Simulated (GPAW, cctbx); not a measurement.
## CaZn7: deformation density and structure factors from DFT

Aim: compute the bonding part of the density of CaZn7, find which reflections carry it, and see how it biases an ordinary refinement.

The cell comes from substitution in a known structure type and wasn't matched to any measured phase. All numbers below are calculated.

## 1. Find the equilibrium geometry

The density hangs on the geometry, so cell and atoms are relaxed first, with the symmetry held. The cutoff is set higher than for the density because stress converges slowly with plane waves.

Settings: GPAW 26.7.0, PBE, 570 eV, 4×4×4 k-points, Fermi–Dirac width 0.1 eV, BFGS to 0.03 eV/Å.

```text
cell
1.0
     0.000000000    0.000000000    4.717000000
     5.995000000    0.000000000    0.000000000
    -2.997500000    5.191822296    0.000000000
Zn Ca
7 1
Direct
0.000000000 0.666666667 0.333333333
0.000000000 0.662900000 0.831450000
0.000000000 0.168550000 0.831450000
0.000000000 0.168550000 0.337100000
0.500000000 0.501200000 0.002400000
0.500000000 0.501200000 0.498800000
0.500000000 0.997600000 0.498800000
0.500000000 0.000000000 0.000000000
```

```console
$ OMP_NUM_THREADS=1 mpirun -n 4 gpaw python run.py > gpaw.log
```

```text
BFGS:    0      -10.126351        0.520917
BFGS:    1      -10.140904        0.501493
BFGS:    2      -10.312860        0.298935
BFGS:    3      -10.315077        0.290785
...
BFGS:   11      -10.412744        0.127692
BFGS:   12      -10.419759        0.063091
BFGS:   13      -10.421050        0.021200
cell  4.3914 6.1180 6.1180  120.00 90.00 90.00
volume 142.347 A^3, largest force 0.021 eV/A, largest stress 0.07 GPa
```

After 13 steps the volume has changed by -3.0 % and the energy by -0.295 eV; the largest stress left is 0.07 GPa. It took 4.4 min on 4 cores of Arm Neoverse V2 (shared host), peak memory 1.2 GiB.

Relaxed structure: P-6m2 (no. 187), a = 6.1180 Å, b = 6.1180 Å, c = 4.3914 Å, α = 90.00°, β = 90.00°, γ = 120.00°.

| atom | mult. | x | y | z |
| --- | --- | --- | --- | --- |
| Zn1 | 1 | 2/3 | 1/3 | 0 |
| Zn2 | 3 | 0.6267 | 0.8134 | 0 |
| Zn3 | 3 | 0.4952 | 0.9904 | 1/2 |
| Ca1 | 1 | 0 | 0 | 1/2 |

## 2. The all-electron density

X-rays see the whole electron density, so the PAW density is rebuilt with its core regions. Subtracting spherical free atoms from the same code cancels the cores and leaves the deformation density Δρ, the part due to bonding.

Settings: PBE, 450 eV, 5×5×5 k-points, Fermi–Dirac width 0.1 eV; primitive cell of 8 atoms.

```console
$ OMP_NUM_THREADS=1 mpirun -n 4 gpaw python run.py > gpaw.log
```

```text
|iter:   1|       0s |  -10.102841 | +0.94 |       |
|iter:   2|       1s |  -10.666660 | +0.61 | -1.42 |
|iter:   3|       2s |  -12.453948 | +0.37 | -1.45 |
...
|iter:  18|      20s |  -10.213981c| -6.93 | -6.57c|
|iter:  19|      21s |  -10.213981c| -7.20 | -6.86c|
|iter:  20|      22s |  -10.213981c| -7.61c| -6.76c|
```

```text
grid (48, 60, 60)  electrons 230.000  moved by bonding 1.209 e
deformation density beyond 0.5 A of the nuclei: max 0.081, min -0.066 e/A^3
atom        x       y       z   Voronoi charge  moment
Zn1    0.0000  0.6667  0.3333      0.074       0.00
Zn2    0.0000  0.6267  0.8134      0.003       0.00
Zn3    0.0000  0.1866  0.8134      0.003       0.00
Zn4    0.0000  0.1866  0.3733      0.003       0.00
Zn5    0.5000  0.4952  0.9904      0.017       0.00
Zn6    0.5000  0.4952  0.5048      0.017       0.00
Zn7    0.5000  0.0096  0.5048      0.017       0.00
Ca8    0.5000  0.0000  0.0000     -0.131       0.00
mean inner potential of superposed free atoms 16.840 V
total magnetic moment 0.000 muB
```

Deformation density in a plane through the shortest contact of the Zn atom at the origin, in 0.01 e/Å³ (clipped at ±99); x from -1.6 to 4.3 Å, y from 2.4 down to -2.4 Å:

```text
  .  -3  -4   0   1  -2  -5   .   .  -5  -2   1   0  -4  -3   .
 -4  -5  -2   1   1  -1  -5   .   .  -5  -1   1   1  -2  -5  -4
 -4  -2   0   1   1   1  -2  -4  -4  -2   1   1   1   0  -2  -4
  0   0   1   0   0   1   1   0   0   1   1   0   0   1   0   0
  1   1  -1  -3  -4  -3   0   1   1   0  -3  -4  -3  -1   1   1
  1   0  -3  -5   .  -5  -4   1   1  -4  -5   .  -5  -3   0   1
  2   0  -4   .   .   .  -4   0   0  -4   .   .   .  -4   0   2
  2   1  -2  -5   .  -4  -4   1   1  -4  -4   .  -5  -2   1   2
  2   2   0  -3  -4  -4  -1   1   1  -1  -4  -4  -3   0   2   2
  2   2   1   0   0   0   1   1   1   1   0   0   0   1   2   2
  2   2   2   1   1   1   0  -1  -1   0   1   1   1   2   2   2
 -1   0   1   1   1  -1  -4  -5  -5  -4  -1   1   1   1   0  -1
 -5  -4  -1   1   0  -2  -5   .   .  -5  -2   0   1  -1  -4  -5
```

Atoms in or within 0.15 Å of the plane: Zn (0.0, 0.0), Zn (1.4, 2.3), Zn (2.7, 0.0) Å. Dots mark points within about 0.45 Å of a nucleus; large values next to them are atomic features.

Ca gains most (-0.13 e) and Zn loses most (+0.02 e), in averages over each element's sites, which isn't the order of electronegativity: valence and coordination count too, and Voronoi cells cut space at the midplane whatever the atoms' sizes. Along the shortest contact from the Zn atom at the map's origin, Zn–Zn at 2.69 Å, Δρ is +0.01 e/Å³ at the midpoint: little piles up between the atoms, as is usual in a metallic crystal, which this run finds. At the midpoints of other shortest contacts it is +0.01 (Zn–Ca, 2.96 Å) e/Å³. Point values carry grid noise of about 0.01 e/Å³. The run needed 20 iterations, 30 s.

## 3. From the density to structure factors

The Fourier components of Δρ, added to those of the free atoms, give the static X-ray structure factors; the Mott–Bethe relation turns them into the Fourier components V of the potential that fast electrons feel.

```text
static structure factors of the conventional cell: F in electrons, V (Mott-Bethe) in volts
   h  k  l      d  |F| table  |F| free   |F| DFT   change   |V| free  |V| DFT  change %
   1  0  0  5.2983    24.999    24.975    24.754   -0.221     0.675    0.762     12.9
   0  0  1  4.3914    10.587    10.556    10.336   -0.221     0.346    0.209    -39.6
   1  0  1  3.3811     3.776     3.779     3.778   -0.001     0.761    0.727     -4.5
   1  1  0  3.0590     6.490     6.460     6.385   -0.075     0.273    0.251     -8.2
   2  0  0  2.6492    91.096    90.897    90.696   -0.201     4.723    4.767      0.9
   1  1  1  2.5100    13.186    13.102    12.986   -0.116     0.173    0.196     13.7
   2  0  1  2.2684   150.815   150.213   149.645   -0.569     7.309    7.403      1.3
   0  0  2  2.1957   176.516   175.745   174.967   -0.778     8.422    8.543      1.4
   1  0  2  2.0284    21.038    20.850    20.635   -0.215     0.628    0.655      4.3
   2  1  0  2.0026    19.278    19.200    19.208    0.008     1.034    1.029     -0.5
   2  1  1  1.8221    26.808    26.552    26.398   -0.154     0.841    0.857      1.9
   1  1  2  1.7838     6.054     5.928     5.808   -0.120     0.038    0.026    -32.0
   3  0  0  1.7661    25.601    25.392    25.290   -0.102     0.962    0.970      0.8
   2  0  2  1.6905    76.784    76.311    76.222   -0.089     3.265    3.272      0.2
```

The largest X-ray change is -0.78 e on 002, 0.4 % of |F|. For electrons V goes as (Z − F)/g², so a change of F counts against Z − F, which is small at low angle and wherever the atoms' terms cancel: |V| of 001 moves by -39.6 % (0.35 to 0.21 V) against -2.1 % in |F|. The tabulated Hartree–Fock atoms differ from the free DFT atoms by up to 0.77 e, so the choice of reference atom matters too.

## 4. Which functional?

The same geometry is run with other functionals, to see whether the bonding signal is larger than the spread between approximations. Free atoms are LDA for LDA and PBE otherwise; meta-GGAs and hybrids keep PBE cores. Any other changed setting is in the row's label.

```
   run  ΔF 002 (e)  ΔF 201 (e)  ΔF 100 (e)  q(Ca) (e)  moved (e)  time
   PBE      -0.778      -0.569      -0.221     -0.131      1.209  30 s
   LDA      -0.771      -0.552      -0.212     -0.122      1.159  25 s
r2SCAN      -0.695      -0.500      -0.197     -0.086      1.304  56 s
```

At the base's settings ΔF(002) spans -0.778 to -0.695 e, a spread of 11 % of the PBE value; over the three listed reflections the spread is at most 12 %, so sign and size hold across the functionals. Times are from shared hosts.

## 5. Refining ordinary atoms against data with bonding

Routine crystallography fits spherical atoms. To see the bias, intensities are simulated from tabulated atoms plus the DFT change ΔF, so that bonding alone can misfit (6528 reflections of the full sphere, merged to the counts below, to 0.45 Å, 0.5 % proportional noise plus counting noise, assumed isotropic U as listed, Δρ smeared by the mean U) and refined with cctbx over different ranges.

```
                    range  data      R1  GooF  U Zn1 (true 0.0093)  U Zn2 (true 0.0093)  U Zn3 (true 0.0093)  U Ca1 (true 0.0107)  largest shift (Å)  Δρ max, min (e/Å³)
                 all data   684  0.0064  0.98               0.0093               0.0093               0.0093               0.0107             0.0003         0.38, -0.32
 low resolution, d > 0.84   127  0.0038  1.02               0.0091               0.0091               0.0091               0.0106             0.0006         0.15, -0.10
     high order, d < 0.75   515  0.0081  0.96               0.0093               0.0093               0.0093               0.0107             0.0002         0.30, -0.24
occupancies free, d > 0.7   205  0.0042  1.01               0.0093               0.0093               0.0092               0.0108             0.0004         0.15, -0.13
```

With all data GooF is 0.98, so at this noise the bonding hardly shows; the top residual peak lies 1.55 Å from Zn and 1.55 Å from Zn, between them. No U is off by more than 3 s.u. at low resolution. With Zn1 held at 1 and the scale free, the other occupancies refine to Zn2 1.000(0.002), Zn3 1.001(0.003) and Ca1 1.006(0.004), within three s.u. of full.

## 6. Answer

Bonding moves 1.21 e in the primitive cell of CaZn7 and changes the structure factors of the conventional cell in the table above by at most 0.78 e (002, 0.4 %), and among reflections above 2 % of the strongest by up to 2.1 % (001). The shortest bond, Zn–Zn, has Δρ = +0.01 e/Å³ at its midpoint, with no localised bond charge. At the base's settings ΔF(002) spans -0.778 to -0.695 e, a spread of 11 % of the PBE value; over the three listed reflections the spread is at most 12 %, so sign and size hold across the functionals. With all data GooF is 0.98, so at this noise the bonding hardly shows. Limits: static density, frozen cores, no spin–orbit coupling.

[Outputs are excerpts: Python notices, other lines and further rows are left out; steps that failed or that the build refused (PBEsol, TPSS) are not shown.]

[Logs are printed without paths, hosts, clocks, repeated set-up lines and the standing remarks that a program may print on its own settings, such as how far it seeks lower states.]
